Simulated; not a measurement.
# Hybrid functionals on glassy nearly rigid 77ZrO2-23SiO2 (mol %) at 1800 K (90 atoms), part 2 of 3

What does exact exchange change in glassy nearly rigid 77ZrO2-23SiO2 (mol %) at 1800 K (90 atoms)?

Kohn-Sham DFT, PBE, PAW (set soft_2), plane waves.

The cell: 23 Zr, 7 Si and 60 O. The network of bonds at the start is that of the classical potential that made the cell. Sampling is at Γ alone, for a cell whose shortest periodic width is 11 Å.

So far. Step 2 (Plane-wave single point): The r.m.s. force component of 1.9 eV/Å and the pressure of -1.8 GPa set the scale for the differences below.

### 3. Functional HSE06

HSE06 mixes in a quarter of exact exchange at short range, which counters self-interaction, at a higher cost.

This step: Kohn-Sham DFT, HSE06, PAW (set soft_2), plane waves.

The input, input.yaml:

```yaml
crystal:
  lattice:
    - [10.716, 0.0, 0.0]
    - [0.0, 10.716, 0.0]
    - [0.0, 0.0, 10.716]
  atoms:
    [... the 90 atom lines of step 2 ...]
kpoints:
  mp_grid: { grid: [1, 1, 1] }
hamiltonian:
  xc: hse06
scf:
  occupations: { method: fermi_dirac, width: 0.155 }
output:
  forces: true
  stress: true
  populations: true
  dos:
    method: { smearing: { sigma: 0.08 } }
    de: 0.1
    projected: { site_lists: { O: [O], Si: [Si], Zr: [Zr] } }
  eigenvalues: true
```

The run is started by

```console
$ dft run input.yaml --threads 4 --pin off --max-ram 8192MiB --backend cpu --events-out ev --progress --plain --runs-dir out
```

Log:

```text
Warning: output.stress: scf.convergence.dr2_threshold = 1e-7 eV (the SCF's general default) is looser than the 1.6e-9 eV advised for a printed stress (1e-10 eV for each atom of the cell: 90, of which 16 are counted). What an SCF threshold leaves in a stress goes as its square root, and in the free energy as the threshold itself, and one threshold admits the most on a small cell: [...]
Warning: output.stress: scf.exx.energy_threshold = 1e-6 eV is looser than the 1.6e-7 eV advised for a stress under a hybrid functional (1e-8 eV for each atom of the cell: 90, of which 16 are counted). Every SCF of the exchange loop can meet its threshold on dr2 while the loop round them stops early: [...]
[...]
exact exchange: scf.exx.singularity resolves to wigner_seitz, which cuts the screened interaction at the faces of the exchange supercell's Wigner-Seitz cell, so that each pair interacts once, at the shortest of its separations (the periodic images that this leaves out come, [...]
[...]
Crystal: 90 atoms, lattice volume = 1230.547 Å³
Basis set: ecut = 420 eV, 23871 PW (Γ), exchange–correlation on 144×144×144 points (8 copies of the dense FFT grid, shifted against one another)
Bands: 430, of which v1, the nominal top of the filled ones, is band 332 counted from 1 (331 counted from 0)
Symmetry: 1 space group operations
[...]
k-points: 1
[...]
SCF iter   1: F=—  HF=-134839.366556 eV  |F-HF|=—  |Δ(HF+E_count)|=         —  Δρ=4.47e-3  dr2=2.64e-1  ethr=1.77e-3  ⟨swp⟩=6.0  Hψ=1946  notcnv=0
[...]
SCF iter   4: F=—  HF=-134839.353265 eV  |F-HF|=—  |Δ(HF+E_count)|=   3.05e-3  Δρ=1.01e-3  dr2=1.28e-2  ethr=3.56e-6  ⟨swp⟩=4.0  Hψ=925  notcnv=0
SCF iter   5: F=-134839.352096 eV  HF=-134839.352079 eV  |F-HF|=1.62e-5  |Δ(HF+E_count)|=   1.19e-3  Δρ=2.50e-4  dr2=5.17e-4  ethr=1.92e-6  ⟨swp⟩=4.0  Hψ=846  notcnv=0
SCF 1 stopped early in 5 iterations: F = -134839.352096 eV  dr2 = 5.17e-4
[...]
Exchange kernel: α = 0.2500, screened, ω = 0.2079 Å⁻¹, Wigner–Seitz truncation, v(0) = 937.3493 eV·Å³, q-mesh 1×1×1, nearest image of the exchange supercell L = 10.72 Å, pair-density grid 54×54×54, without the augmentation charges, whose exchange is taken in its separable form (sized by the pseudopotential files, [...]
Frozen-core exchange: fock
SCF iter   1: F=—  HF=-134887.923952 eV  |F-HF|=—  |Δ(HF+E_count)|=         —  Δρ=1.37e-2  dr2=4.16e0  ethr=7.79e-7  ⟨swp⟩=9.0  Hψ=2199  notcnv=0
[...]
SCF iter   7: F=—  HF=-134887.016622 eV  |F-HF|=—  |Δ(HF+E_count)|=   4.84e-4  Δρ=1.29e-4  dr2=2.03e-4  ethr=3.27e-7  ⟨swp⟩=3.0  Hψ=799  notcnv=0
SCF iter   8: F=-134887.016597 eV  HF=-134887.016611 eV  |F-HF|=1.42e-5  |Δ(HF+E_count)|=   1.10e-5  Δρ=3.67e-5  dr2=7.23e-5  ethr=2.20e-8  ⟨swp⟩=4.0  Hψ=1055  notcnv=0
SCF 2 stopped early in 8 iterations: F = -134887.016597 eV  dr2 = 7.23e-5
  Residual-converged pass: ⟨swp⟩=4.0  Hψ=1233  notcnv=0  max |occ|·‖R‖ = 5.6e-6 eV (tolerance 6.7e-6 eV)  dr2=7.19e-5  dr2_onsite=7.82e-7  max |Δocc| = 4.2e-12
[...]
hybrid outer 1: dexx = +4.043e-1 eV, tail = 3.92e-4 eV
[...]
Frozen-core exchange: fock
SCF iter   1: F=—  HF=-134887.013172 eV  |F-HF|=—  |Δ(HF+E_count)|=         —  Δρ=1.18e-4  dr2=1.89e-4  ethr=2.95e-7  ⟨swp⟩=12.0  Hψ=1251  notcnv=0
[...]
SCF iter   6: F=—  HF=-134887.013137 eV  |F-HF|=—  |Δ(HF+E_count)|=   1.07e-7  Δρ=1.97e-6  dr2=7.21e-8  ethr=3.93e-11  ⟨swp⟩=5.0  Hψ=1014  notcnv=0
SCF iter   7: F=-134887.013137 eV  HF=-134887.013137 eV  |F-HF|=8.15e-10  |Δ(HF+E_count)|=   1.35e-8  Δρ=5.20e-7  dr2=2.83e-9  ethr=8.52e-12  ⟨swp⟩=4.0  Hψ=852  notcnv=0
SCF 3 converged in 7 iterations: F = -134887.013137 eV  dr2 = 2.83e-9
[...]
hybrid outer 2: dexx = +8.725e-6 eV, tail = 5.41e-8 eV, Δε = 4.61e-3 eV (about 5.97e-5 eV left of the loop's levels), ΔF = 2.63e-2 eV/Å (tail 1.60e-3)
hybrid SCF converged: 2 outer / 15 inner (+5 warm-up), last move |dexx| = 8.73e-6 eV, tail = 5.41e-8 eV
Stability not checked: this state was not tested for a lower state beside it, because the functional holds exact exchange (a hybrid, or Hartree-Fock), whose exchange loop this test does not read (fock_operator; see scf.lower_state_search)
Free energy (F): -134887.013137 eV
Frozen-core exchange: fock
[...]
Internal energy: -134887.013091 eV  (E = F + TS)
E sigma→0 (E₀):  -134887.013114 eV
Entropy (-TS):   -0.000046 eV (-0.001 meV/atom)
Fermi energy:    8.527441 eV
[...]
Σ components = -134887.013137   (vs F -134887.013137, Δ=0.00e0)
--- Forces (eV/Å), atoms counted from 1 ---
  atom   1  Zr    -0.52716020     2.23300894    -2.48974139
  atom   2  Zr    -0.10847416     1.48459375     2.19752012
  atom   3  Zr     0.38556550    -2.06981070     0.76471483
  atom   4  Zr     3.01170027     0.57691331    -0.84383472
[...]
atom  90  O     -1.64714407    -0.16094821     1.38465007
  max |Σ_I F_I| component: 3.07e-4 eV/Å
--- Stress (GPa, compression-positive) ---
       -7.111348       2.244307       3.540279
        2.244307      -6.733369      -0.750322
        3.540279      -0.750322      -7.245706
  P = ⅓ Tr σ = -7.0301 GPa (-70.301 kbar)
--- Band table (eV) ---
[...]
--- Löwdin populations: 90 sites ---
  site symbol       q [e]
     0     Zr     10.4202
     1     Zr     10.2455
     2     Zr     10.2812
[...]
89      O      6.7082
  spilling = 0.006646 (of n_electrons = 664.000000)
```

The job ended after 7 min (4 threads of Arm Neoverse V2, shared host; peak memory 4.5 GiB).

The program notes that the exchange threshold is loose for the stress and the SCF threshold is loose for the stress.

Forces differ from the reference by 176 meV/Å r.m.s., 9.3 % of their size; the pressure by -5.2 GPa and the gap by +1.5 eV. It took 7 min and 20 cycles; the reference's time can't be set against it, since the two runs asked for unlike analyses.

Read from the output:

```
free energy                                      : -134887.0131 eV
free energy per atom                             : -1498.7446 eV/atom
SCF cycles                                       : 20
pressure                                         : -7.03 GPa
r.m.s. force component                           : 1.932 eV/Å
longest force                                    : 10.27 eV/Å
Fermi energy                                     : 8.527 eV
gap (highest filled to lowest empty level) : 4.138 eV
spilling of the projection                       : 0.006646
```

Length of the force by element and coordination:

```csv
element,coordination,atoms,mean length of the force (eV/Å),spread,least,most
O,all,60,2.23,1.59,0.563,7.17
O,2,15,2.88,1.63,0.633,6.43
O,3,41,2.02,1.59,0.563,7.17
O,4,4,2.07,0.264,1.63,2.35
Si,all,7,6.60,2.17,3.28,10.3
Zr,all,23,2.95,0.908,1.21,4.76
Zr,5,2,4.12,0.538,3.58,4.65
Zr,6,17,2.97,0.797,1.21,4.76
Zr,7,3,2.53,0.819,1.44,3.42
Zr,8,1,1.42,0,1.42,1.42
```

Löwdin charges by element and coordination (they lack the spilled electrons, 0.049 e an atom on average):

```csv
element,coordination,atoms,mean charge (e),spread,least,most
O,all,60,-0.763,0.0456,-0.846,-0.679
O,2,15,-0.770,0.0491,-0.835,-0.692
O,3,41,-0.760,0.0438,-0.846,-0.679
O,4,4,-0.763,0.0479,-0.821,-0.712
Si,all,7,1.73,0.0311,1.66,1.77
Zr,all,23,1.65,0.0594,1.53,1.75
Zr,5,2,1.68,0.0317,1.64,1.71
Zr,6,17,1.65,0.0674,1.53,1.75
Zr,7,3,1.66,0.0043,1.66,1.67
Zr,8,1,1.68,0,1.68,1.68
```

Density of states as counts of states in windows of 1 eV (from the Fermi level), total and the larger projections:

```csv
from (eV),to (eV),total,O p,Zr d
-18,-12,0.0,0.0,0.0
-12,-11,0.7,0.5,0.0
-11,-10,6.8,4.6,0.5
-10,-9,4.5,3.1,0.3
-9,-8,20.7,15.2,2.4
-8,-7,38.2,28.3,5.9
-7,-6,58.9,45.2,10.0
-6,-5,68.1,56.1,8.5
-5,-4,69.3,60.3,5.8
-4,-3,60.8,55.2,3.5
-3,-2,31.8,29.6,1.4
-2,-1,0.2,0.2,0.0
-1,1,0.0,0.0,0.0
1,2,0.5,0.0,0.4
2,3,41.2,4.0,34.0
3,4,52.3,6.0,41.7
4,5,48.0,7.0,34.4
```

The curve was stored every 0.10 eV, coarse against its broadening of 0.08 eV, so these counts are rough.

Between -26 and -18 eV lie 120 more states.

The stored curve holds about 480 of the 664 electrons; the rest, give or take the few that broadening carries across the Fermi level, lie in deeper levels below its range.

The levels nearest the highest filled one (over half full), pooled over k-points and spins:

```csv
level less the highest filled one (eV),occupation
-0.418,2
-0.360,2
-0.268,2
-0.143,2
-0.0127,2
0,2
4.14,0
4.18,0
4.25,0
4.28,0
4.38,0
4.42,0
```

### 4. Functional r2SCAN (500 eV)

The meta-GGA r2SCAN uses the kinetic energy density as well as the density and its gradient. Besides, the cutoff goes from 420 to 500 eV.

This step: Kohn-Sham DFT, r2SCAN, PAW (set soft_2), plane waves.

input.yaml: that of step 3 with these lines changed.

```diff
@@ -10,3 +10,3 @@
 hamiltonian:
-  xc: hse06
+  xc: r2scan
 scf:
```

Log:

```text
[...]
Crystal: 90 atoms, lattice volume = 1230.547 Å³
Basis set: ecut = 500 eV, 31343 PW (Γ), exchange–correlation on 320×320×320 points (64 copies of the dense FFT grid, shifted against one another)
Bands: 430, of which v1, the nominal top of the filled ones, is band 332 counted from 1 (331 counted from 0)
Symmetry: 1 space group operations
[...]
k-points: 1
[...]
SCF iter   1: F=—  HF=-135202.890782 eV  |F-HF|=—  |Δ(HF+E_count)|=         —  Δρ=1.45e-2  dr2=3.58e0  dr2_τ=5.92e0  ethr=1.77e-3  ⟨swp⟩=6.0  Hψ=1637  notcnv=0
[...]
SCF iter  10: F=—  HF=-135204.071005 eV  |F-HF|=—  |Δ(HF+E_count)|=   4.05e-7  Δρ=3.98e-6  dr2=2.35e-7  dr2_τ=1.90e-8  ethr=2.67e-10  ⟨swp⟩=2.0  Hψ=636  notcnv=0  defer=18
SCF iter  11: F=-135204.071005 eV  HF=-135204.071005 eV  |F-HF|=2.93e-8  |Δ(HF+E_count)|=   1.93e-7  Δρ=2.82e-6  dr2=9.91e-8  dr2_τ=1.05e-8  ethr=1.51e-11  ⟨swp⟩=11.0  Hψ=1491  notcnv=0
SCF 1 converged in 11 iterations: F = -135204.071005 eV  dr2 = 9.91e-8
[...]
SCF converged after 11 iterations
Free energy (F): -135204.071005 eV
[...]
Internal energy: -135204.069905 eV  (E = F + TS)
E sigma→0 (E₀):  -135204.070455 eV
Entropy (-TS):   -0.001100 eV (-0.012 meV/atom)
Fermi energy:    8.695738 eV
[...]
Σ components = -135204.071005   (vs F -135204.071005, Δ=0.00e0)
--- Forces (eV/Å), atoms counted from 1 ---
  atom   1  Zr    -0.48951758     2.21870679    -2.34594238
  atom   2  Zr    -0.04866182     1.37211959     2.14855232
  atom   3  Zr     0.30575642    -2.05014715     0.75895048
  atom   4  Zr     3.02311195     0.74793320    -0.83716783
[...]
atom  90  O     -1.64439776     0.02458376     1.28106010
  max |Σ_I F_I| component: 8.30e-5 eV/Å
--- Stress (GPa, compression-positive) ---
       -5.590923       2.209089       3.575396
        2.209090      -5.269385      -0.662680
        3.575398      -0.662681      -5.681208
  P = ⅓ Tr σ = -5.5138 GPa (-55.138 kbar)
--- Band table (eV) ---
[...]
--- Löwdin populations: 90 sites ---
  site symbol       q [e]
     0     Zr     10.4833
     1     Zr     10.3185
     2     Zr     10.3526
[...]
89      O      6.6774
  spilling = 0.006237 (of n_electrons = 664.000000)
```

Run time: 56 s. Hardware: 4 threads; peak memory 3.5 GiB.

Forces differ from the reference by 126 meV/Å r.m.s., 6.7 % of their size; the pressure by -3.7 GPa and the gap by +0.41 eV. It took 56 s and 11 cycles; the reference's time can't be set against it, since the two runs asked for unlike analyses.

### 5. Functional LDA

LDA has no gradient correction and tends to overbind.

This step: Kohn-Sham DFT, LDA, PAW (set soft_2), plane waves.

input.yaml: that of step 4 with these lines changed.

```diff
@@ -10,3 +10,3 @@
 hamiltonian:
-  xc: r2scan
+  xc: lda
 scf:
```

Log:

```text
[...]
Crystal: 90 atoms, lattice volume = 1230.547 Å³
Basis set: ecut = 420 eV, 23871 PW (Γ)
Bands: 430, of which v1, the nominal top of the filled ones, is band 332 counted from 1 (331 counted from 0)
Symmetry: 1 space group operations
[...]
k-points: 1
[...]
SCF iter   1: F=—  HF=-131474.529635 eV  |F-HF|=—  |Δ(HF+E_count)|=         —  Δρ=1.65e-2  dr2=3.23e0  ethr=1.77e-3  ⟨swp⟩=6.0  Hψ=1751  notcnv=0
[...]
SCF iter  11: F=—  HF=-131473.787111 eV  |F-HF|=—  |Δ(HF+E_count)|=   7.58e-8  Δρ=3.70e-6  dr2=1.91e-7  ethr=9.21e-11  ⟨swp⟩=2.0  Hψ=659  notcnv=0  defer=4
SCF iter  12: F=-131473.787111 eV  HF=-131473.787111 eV  |F-HF|=1.42e-8  |Δ(HF+E_count)|=   1.79e-8  Δρ=1.61e-6  dr2=3.99e-8  ethr=1.51e-11  ⟨swp⟩=11.0  Hψ=1331  notcnv=0
SCF 1 converged in 12 iterations: F = -131473.787111 eV  dr2 = 3.99e-8
[...]
SCF converged after 12 iterations
Free energy (F): -131473.787111 eV
[...]
Internal energy: -131473.782676 eV  (E = F + TS)
E sigma→0 (E₀):  -131473.784894 eV
Entropy (-TS):   -0.004435 eV (-0.049 meV/atom)
Fermi energy:    8.379190 eV
[...]
Σ components = -131473.787111   (vs F -131473.787111, Δ=0.00e0)
--- Forces (eV/Å), atoms counted from 1 ---
  atom   1  Zr    -0.36441839     2.12724184    -2.29991551
  atom   2  Zr    -0.04230021     1.26119734     1.96971578
  atom   3  Zr     0.40343870    -1.91396106     0.82470606
  atom   4  Zr     2.77142802     0.64442865    -0.78090593
[...]
atom  90  O     -1.58693718    -0.14213224     1.36146505
  max |Σ_I F_I| component: 1.77e-4 eV/Å
--- Stress (GPa, compression-positive) ---
      -10.749203       2.028518       3.350069
        2.028518     -10.288476      -0.601965
        3.350069      -0.601965     -10.670891
  P = ⅓ Tr σ = -10.5695 GPa (-105.695 kbar)
--- Band table (eV) ---
[...]
--- Löwdin populations: 90 sites ---
  site symbol       q [e]
     0     Zr     10.6260
     1     Zr     10.4669
     2     Zr     10.4990
[...]
89      O      6.6101
  spilling = 0.006270 (of n_electrons = 664.000000)
```

It took 25 s on 4 threads; peak memory 1.6 GiB.

Forces differ from the reference by 134 meV/Å r.m.s., 7.1 % of their size; the pressure by -8.8 GPa and the gap by -0.062 eV.

### 6. Functional PBE0

PBE0 mixes in a quarter of exact exchange at all ranges.

This step: Kohn-Sham DFT, PBE0, PAW (set soft_2), plane waves.

input.yaml: that of step 5 with these lines changed.

```diff
@@ -10,3 +10,3 @@
 hamiltonian:
-  xc: lda
+  xc: pbe0
 scf:
```

Log:

```text
[...]
Crystal: 90 atoms, lattice volume = 1230.547 Å³
Basis set: ecut = 420 eV, 23871 PW (Γ), exchange–correlation on 144×144×144 points (8 copies of the dense FFT grid, shifted against one another)
Bands: 430, of which v1, the nominal top of the filled ones, is band 332 counted from 1 (331 counted from 0)
Symmetry: 1 space group operations
[...]
k-points: 1
[...]
SCF iter   1: F=—  HF=-134839.361604 eV  |F-HF|=—  |Δ(HF+E_count)|=         —  Δρ=4.47e-3  dr2=2.63e-1  ethr=1.77e-3  ⟨swp⟩=6.0  Hψ=1946  notcnv=0
[...]
SCF iter   4: F=—  HF=-134839.348493 eV  |F-HF|=—  |Δ(HF+E_count)|=   3.06e-3  Δρ=1.01e-3  dr2=1.28e-2  ethr=3.56e-6  ⟨swp⟩=4.0  Hψ=925  notcnv=0
SCF iter   5: F=-134839.347321 eV  HF=-134839.347305 eV  |F-HF|=1.54e-5  |Δ(HF+E_count)|=   1.19e-3  Δρ=2.50e-4  dr2=5.17e-4  ethr=1.92e-6  ⟨swp⟩=4.0  Hψ=846  notcnv=0
SCF 1 stopped early in 5 iterations: F = -134839.347321 eV  dr2 = 5.17e-4
[...]
Frozen-core exchange: fock
SCF iter   1: F=—  HF=-134887.924385 eV  |F-HF|=—  |Δ(HF+E_count)|=         —  Δρ=1.33e-2  dr2=3.94e0  ethr=7.78e-7  ⟨swp⟩=8.0  Hψ=2207  notcnv=0
[...]
SCF iter   6: F=—  HF=-134887.176629 eV  |F-HF|=—  |Δ(HF+E_count)|=   8.91e-3  Δρ=5.00e-4  dr2=2.75e-3  ethr=5.56e-7  ⟨swp⟩=4.0  Hψ=1076  notcnv=0
SCF iter   7: F=-134887.175904 eV  HF=-134887.175968 eV  |F-HF|=6.41e-5  |Δ(HF+E_count)|=   6.61e-4  Δρ=1.11e-4  dr2=1.95e-4  ethr=3.96e-7  ⟨swp⟩=3.0  Hψ=794  notcnv=0
SCF 2 stopped early in 7 iterations: F = -134887.175904 eV  dr2 = 1.95e-4
[...]
hybrid outer 1: dexx = +5.675e-1 eV, tail = 7.01e-4 eV
Frozen-core exchange: fock
SCF iter   1: F=—  HF=-134887.173271 eV  |F-HF|=—  |Δ(HF+E_count)|=         —  Δρ=1.40e-4  dr2=2.60e-4  ethr=5.28e-7  ⟨swp⟩=12.0  Hψ=1235  notcnv=0
[...]
SCF iter   6: F=—  HF=-134887.173222 eV  |F-HF|=—  |Δ(HF+E_count)|=   2.67e-7  Δρ=2.43e-6  dr2=1.09e-7  ethr=4.86e-11  ⟨swp⟩=5.0  Hψ=1050  notcnv=0
SCF iter   7: F=-134887.173222 eV  HF=-134887.173222 eV  |F-HF|=2.94e-9  |Δ(HF+E_count)|=   1.95e-8  Δρ=6.08e-7  dr2=8.52e-9  ethr=1.21e-11  ⟨swp⟩=4.0  Hψ=851  notcnv=0
SCF 3 converged in 7 iterations: F = -134887.173222 eV  dr2 = 8.52e-9
[...]
Frozen-core exchange: fock
SCF iter   1: F=—  HF=-134887.173223 eV  |F-HF|=—  |Δ(HF+E_count)|=         —  Δρ=1.71e-6  dr2=1.54e-8  ethr=6.62e-11  ⟨swp⟩=20.0  Hψ=1425  notcnv=2
[...]
SCF iter   2: F=-134887.173223 eV  HF=-134887.173223 eV  |F-HF|=9.31e-10  |Δ(HF+E_count)|=   3.73e-9  Δρ=5.46e-7  dr2=2.20e-9  ethr=8.00e-12 (applied; sched 2.10e-12)  ⟨swp⟩=3.0  Hψ=779  notcnv=0
SCF 4 converged in 2 iterations: F = -134887.173223 eV  dr2 = 2.20e-9
[...]
Free energy (F): -134887.173223 eV
Frozen-core exchange: fock
[...]
Internal energy: -134887.173218 eV  (E = F + TS)
E sigma→0 (E₀):  -134887.173221 eV
Entropy (-TS):   -0.000004 eV (-0.000 meV/atom)
Fermi energy:    8.516076 eV
[...]
Σ components = -134887.173223   (vs F -134887.173223, Δ=2.91e-11)
--- Forces (eV/Å), atoms counted from 1 ---
  atom   1  Zr    -0.53210040     2.23782458    -2.49437128
  atom   2  Zr    -0.10997094     1.48345556     2.20446708
  atom   3  Zr     0.38647840    -2.07703637     0.75884934
  atom   4  Zr     3.02779628     0.58460976    -0.84740283
[...]
atom  90  O     -1.65352620    -0.15628092     1.38189806
  max |Σ_I F_I| component: 2.17e-4 eV/Å
--- Stress (GPa, compression-positive) ---
       -7.126013       2.248352       3.551091
        2.248353      -6.766304      -0.752745
        3.551090      -0.752746      -7.281699
  P = ⅓ Tr σ = -7.0580 GPa (-70.580 kbar)
--- Band table (eV) ---
[...]
--- Löwdin populations: 90 sites ---
  site symbol       q [e]
     0     Zr     10.4159
     1     Zr     10.2412
     2     Zr     10.2767
[...]
89      O      6.7104
  spilling = 0.006661 (of n_electrons = 664.000000)
```

The job ended after 8 min (4 threads; peak memory 4.6 GiB).

Forces differ from the reference by 177 meV/Å r.m.s., 9.4 % of their size; the pressure by -5.2 GPa and the gap by +2.2 eV. It took 8 min and 21 cycles; the reference's time can't be set against it, since the two runs asked for unlike analyses.

### 7. Functional PBEsol

PBEsol restores the gradient expansion of exchange for slowly varying densities and usually gives shorter bonds in solids than PBE.

This step: Kohn-Sham DFT, PBEsol, PAW (set soft_2), plane waves.

input.yaml: that of step 6 with these lines changed.

```diff
@@ -10,3 +10,3 @@
 hamiltonian:
-  xc: pbe0
+  xc: pbesol
 scf:
```

Log:

```text
[...]
Crystal: 90 atoms, lattice volume = 1230.547 Å³
Basis set: ecut = 420 eV, 23871 PW (Γ), exchange–correlation on 144×144×144 points (8 copies of the dense FFT grid, shifted against one another)
Bands: 430, of which v1, the nominal top of the filled ones, is band 332 counted from 1 (331 counted from 0)
Symmetry: 1 space group operations
[...]
k-points: 1
[...]
SCF iter   1: F=—  HF=-133074.189376 eV  |F-HF|=—  |Δ(HF+E_count)|=         —  Δρ=1.50e-2  dr2=2.40e0  ethr=1.77e-3  ⟨swp⟩=6.0  Hψ=1750  notcnv=0
[...]
SCF iter  11: F=—  HF=-133073.652214 eV  |F-HF|=—  |Δ(HF+E_count)|=   6.20e-7  Δρ=4.45e-6  dr2=3.14e-7  ethr=1.12e-10  ⟨swp⟩=2.0  Hψ=661  notcnv=0  defer=7
SCF iter  12: F=-133073.652214 eV  HF=-133073.652214 eV  |F-HF|=2.79e-8  |Δ(HF+E_count)|=   2.63e-7  Δρ=1.95e-6  dr2=5.73e-8  ethr=1.51e-11  ⟨swp⟩=9.0  Hψ=1614  notcnv=0
SCF 1 converged in 12 iterations: F = -133073.652214 eV  dr2 = 5.73e-8
[...]
SCF converged after 12 iterations
Free energy (F): -133073.652214 eV
[...]
Internal energy: -133073.648196 eV  (E = F + TS)
E sigma→0 (E₀):  -133073.650205 eV
Entropy (-TS):   -0.004018 eV (-0.045 meV/atom)
Fermi energy:    8.645387 eV
[...]
Σ components = -133073.652214   (vs F -133073.652214, Δ=0.00e0)
--- Forces (eV/Å), atoms counted from 1 ---
  atom   1  Zr    -0.37462742     2.13371495    -2.23930291
  atom   2  Zr    -0.04528263     1.25724697     1.98207002
  atom   3  Zr     0.33618182    -1.92187721     0.80612844
  atom   4  Zr     2.79089798     0.70685639    -0.78856698
[...]
atom  90  O     -1.55814562    -0.03089398     1.28237763
  max |Σ_I F_I| component: 1.06e-4 eV/Å
--- Stress (GPa, compression-positive) ---
       -6.555063       2.042668       3.333369
        2.042669      -6.158366      -0.587674
        3.333368      -0.587674      -6.469598
  P = ⅓ Tr σ = -6.3943 GPa (-63.943 kbar)
--- Band table (eV) ---
[...]
--- Löwdin populations: 90 sites ---
  site symbol       q [e]
     0     Zr     10.6099
     1     Zr     10.4489
     2     Zr     10.4818
[...]
89      O      6.6163
  spilling = 0.006258 (of n_electrons = 664.000000)
```

Elapsed: 27 s, on 4 threads; peak memory 1.7 GiB.

Forces differ from the reference by 66 meV/Å r.m.s., 3.5 % of their size; the pressure by -4.6 GPa and the gap by -0.029 eV.

(Continued in part 3 of 3.)

[Logs are printed without paths, hosts, clocks, repeated set-up lines and the standing remarks that a program may print on its own settings, such as how far it seeks lower states.]

[Hosts, paths, dates, database ids (printed as entryN), source tags and the programs' standing remarks are cut or masked in the printed files.]
